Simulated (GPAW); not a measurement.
# In2Te2 monolayer: work function by functional and basis, part 2 of 2

Aim: the work function of both faces of In2Te2 monolayer, and its spread over functionals and bases. Where a layer proves gapped, the work function hangs on where the smearing puts the Fermi level, and the band edges take its place.

GPAW 26.7.0; GPAW, PAW setups; layer in a repeated cell with vacuum, relaxation of atoms and in-plane cell (the session's first sound run).

So far, upper work function (eV): step 3 (the slab's potential, PBE, GPAW) 4.67; step 6 (self-consistent run: xc = "RPBE") 4.56; step 7 (OptPBE vdW: xc = "optPBE-vdW", GPAW, PAW setups, GPAW) 4.89; step 8 (self-consistent run: xc = "vdW-DF2", GPAW, PAW setups, GPAW) 5.06; step 9 (real-space grid: mode = "fd", PBE, GPAW) 4.67.

## (10) Atomic orbitals: mode = "lcao"

Atom-centred orbitals end a few angstrom from the surface, which tests how much the density's tail matters.

File run.py:

```python
import json
import numpy as np
from ase import Atoms
from gpaw import GPAW

slab = Atoms(
    ['Te', 'In', 'In', 'Te'],
    positions=[
        [-0.00000, 2.52067, 8.00000],
        [-0.00000, 0.00000, 9.38422],
        [0.00000, 0.00000, 12.20074],
        [0.00000, 2.52067, 13.58494]],
    cell=[[4.36592, -0.0, 0.0], [-2.18296, 3.781, 0.0], [0.0, 0.0, 21.5849]],
    pbc=[True, True, False])

slab.calc = GPAW(mode='lcao', basis='dzp', h=0.18, xc='PBE', kpts={'size': (9, 9, 1), 'gamma': True},
                 occupations={'name': 'fermi-dirac', 'width': 0.05}, nbands='120%',
                 convergence={'density': 1e-05}, maxiter=200,
                 poissonsolver={'dipolelayer': 'xy'},
                 symmetry={'tolerance': 1e-3}, txt='slab.txt')
result = {}
energy = slab.get_potential_energy()
fermi = slab.calc.get_fermi_level()
v = slab.calc.get_electrostatic_potential().mean((0, 1)) - fermi
n = slab.calc.get_pseudo_density().mean((0, 1))
L = slab.cell[2, 2]
z = np.arange(len(v)) * L / len(v)
low, high = slab.positions[:, 2].min(), slab.positions[:, 2].max()
below, above = np.interp([low - 5.8, high + 5.8], z, v)
slopes = [np.interp(x, z, np.gradient(v, z)) for x in (low - 5.8, high + 5.8)]
eps = np.array([[slab.calc.get_eigenvalues(k, s) for k in range(len(slab.calc.get_ibz_k_points()))]
                for s in range(slab.calc.get_number_of_spins())]) - fermi
top, bottom = eps[eps < 0].max(), eps[eps > 0].min()
dipole = slab.get_dipole_moment()[2]
print(f'energy {energy:.4f} eV, Fermi level {fermi:.4f} eV, dipole {dipole:.5f} e A')
print(f'potential 5.8 A off the faces, from the Fermi level: lower {below:.4f} eV, upper {above:.4f} eV')
print(f'slope of the potential there: lower {slopes[0]:.5f}, upper {slopes[1]:.5f} eV/A')
print(f'nearest levels on the mesh: {top:.4f} and {bottom:.4f} eV')
print('magnetic moment', round(slab.get_magnetic_moment(), 3))
result.update(energy=energy, fermi=fermi, dipole=dipole, below=below, above=above, slopes=slopes, edges=[top, bottom],
              z=z.tolist(), v=v.tolist(), n=n.tolist(), positions=slab.positions.tolist(),
              forces=slab.get_forces(apply_constraint=False).tolist(), moments=slab.get_magnetic_moments().tolist())
json.dump(result, open('result.json', 'w'))
```

Run with:

```
> OMP_NUM_THREADS=1 OPENBLAS_NUM_THREADS=1 python run.py
```

It took 36 s on 1 thread of Arm Neoverse V2, shared host; peak memory 0.32 GiB.

This step gave:

```
dipole along the normal                    : 7.09e-4 e·Å
levels nearest the Fermi level on the mesh : -0.7409, 0.6368 eV from the Fermi level
upper work function                        : 4.402 eV
lower work function                        : 4.410 eV
upper ionisation energy                    : 5.143 eV
```

The electrostatic potential energy of an electron (without an applied field's), less the Fermi level, planar mean oscillates, so the rows of the table below give means over windows of 1 Å about each position, cut where the curve ends. Its maxima inside the range that stand out by 2 % of the span (Å: eV): 8.7: -6.42, 10.8: 2.44, 12.9: -6.43. Its minima: 8.0: -13.2, 9.4: -10.8, 12.2: -10.8, 13.6: -13.2.

The electrostatic potential energy of an electron (without an applied field's), less the Fermi level, planar mean by z; means over each step:

| z (Å) | electrostatic potential energy of an electron (without an applied field's), less the Fermi level, planar mean (eV) |
| --- | --- |
| 0 | 4.41 |
| 1 | 4.41 |
| 2 | 4.41 |
| 3 | 4.41 |
| 4 | 4.41 |
| 5 | 4.41 |
| 6 | 4.26 |
| 7 | 1.06 |
| 8 | -10.4 |
| 9 | -8.46 |
| 10 | -2.98 |
| 11 | 1.60 |
| 12 | -7.50 |
| 13 | -8.65 |
| 14 | -6.57 |
| 15 | 3.37 |
| 16 | 4.37 |
| 17 | 4.40 |
| 18 | 4.40 |
| 19 | 4.40 |
| 20 | 4.40 |
| 21 | 4.40 |

The highest filled level lies 0.741 eV under the Fermi level, so the ionisation energy from the upper face is 4.402 + 0.741 = 5.143 eV, against 5.417 eV in the base run.

## (11) The ladder

Times are for 1 thread of Arm Neoverse V2, shared host. The runs compared:

| no. | run | upper ionisation energy (eV) | time | memory (GiB) |
| --- | --- | --- | --- | --- |
| 1 | pw | 5.417 | 42 s | 0.25 |
| 2 | LDA | 5.641 | 41 s | 0.24 |
| 3 | revPBE | 5.333 | 42 s | 0.25 |
| 4 | RPBE | 5.340 | 43 s | 0.25 |
| 5 | optPBE vdW | 5.633 | 47 s | 0.47 |
| 6 | vdW DF2 | 5.760 | 49 s | 0.47 |
| 7 | fd | 5.419 | 2.2 min | 0.7 |
| 8 | lcao | 5.143 | 36 s | 0.32 |

## (12) Side by side

Results and costs are gathered.

This step: comparison of work functions, dipole and cost (GPAW 26.7.0).

Ladder, by row:

| step | code | work function, upper (eV) | work function, lower (eV) | dipole (e Å) | wall time (s) | peak memory (GiB) | threads |
| --- | --- | --- | --- | --- | --- | --- | --- |
| pw | GPAW | 4.673 | 4.681 | 9.21e-5 | 42.08 | 0.25 | 1 |
| LDA | GPAW | 4.967 | 4.975 | 8.74e-5 | 40.99 | 0.24 | 1 |
| revPBE | GPAW | 4.562 | 4.57 | 9.30e-5 | 42.28 | 0.25 | 1 |
| RPBE | GPAW | 4.562 | 4.57 | 9.35e-5 | 42.55 | 0.25 | 1 |
| optPBE-vdW | GPAW | 4.89 | 4.898 | 9.18e-5 | 46.96 | 0.47 | 1 |
| vdW-DF2 | GPAW | 5.064 | 5.072 | 9.20e-5 | 49.28 | 0.47 | 1 |
| fd | GPAW | 4.672 | 4.68 | 7.07e-4 | 131.9 | 0.7 | 1 |
| lcao | GPAW | 4.402 | 4.41 | 7.09e-4 | 35.9 | 0.32 | 1 |

## (13) Outcome

```
work function, upper and lower face (Fermi level placed in the gap by the smearing) : 4.673 and 4.681 eV
ionisation energy from the upper face (highest filled level on the mesh)            : 5.42 eV
electron affinity from the upper face (lowest empty Kohn-Sham level on the mesh)    : 4.04 eV
dipole along the normal                                                             : 9.2e-5 e Å, near the numerical noise
```

In words: With plane waves and PBE the ionisation energy from the upper face is 5.42 eV and the Kohn-Sham electron affinity 4.04 eV. The levels nearest the Fermi level on the mesh lie 1.38 eV apart, so the slab is gapped there: the smearing puts the Fermi level inside the gap, and from either face the ionisation energy is the work function plus 0.74 eV. Both are Kohn-Sham levels on the mesh, and semilocal gaps are too small, so the affinity tends to come out too large and the ionisation energy too small. Work functions of a gapped slab move with the place of the Fermi level in the gap; over the runs without a planted fault the highest filled level on the mesh lies 5.14 (lcao) to 5.76 eV (vdW-DF2) under the upper vacuum level. With elements this heavy, spin-orbit coupling can move band edges by tenths of an eV. The layer's cell and atoms come from the relaxation; spin-orbit coupling and temperature are left out.

[Logs are printed without paths, hosts, clocks, repeated set-up lines and the standing remarks that a program may print on its own settings, such as how far it seeks lower states.]

[Hosts, paths, dates, database ids (printed as entryN), source tags and the programs' standing remarks are cut or masked in the printed files.]
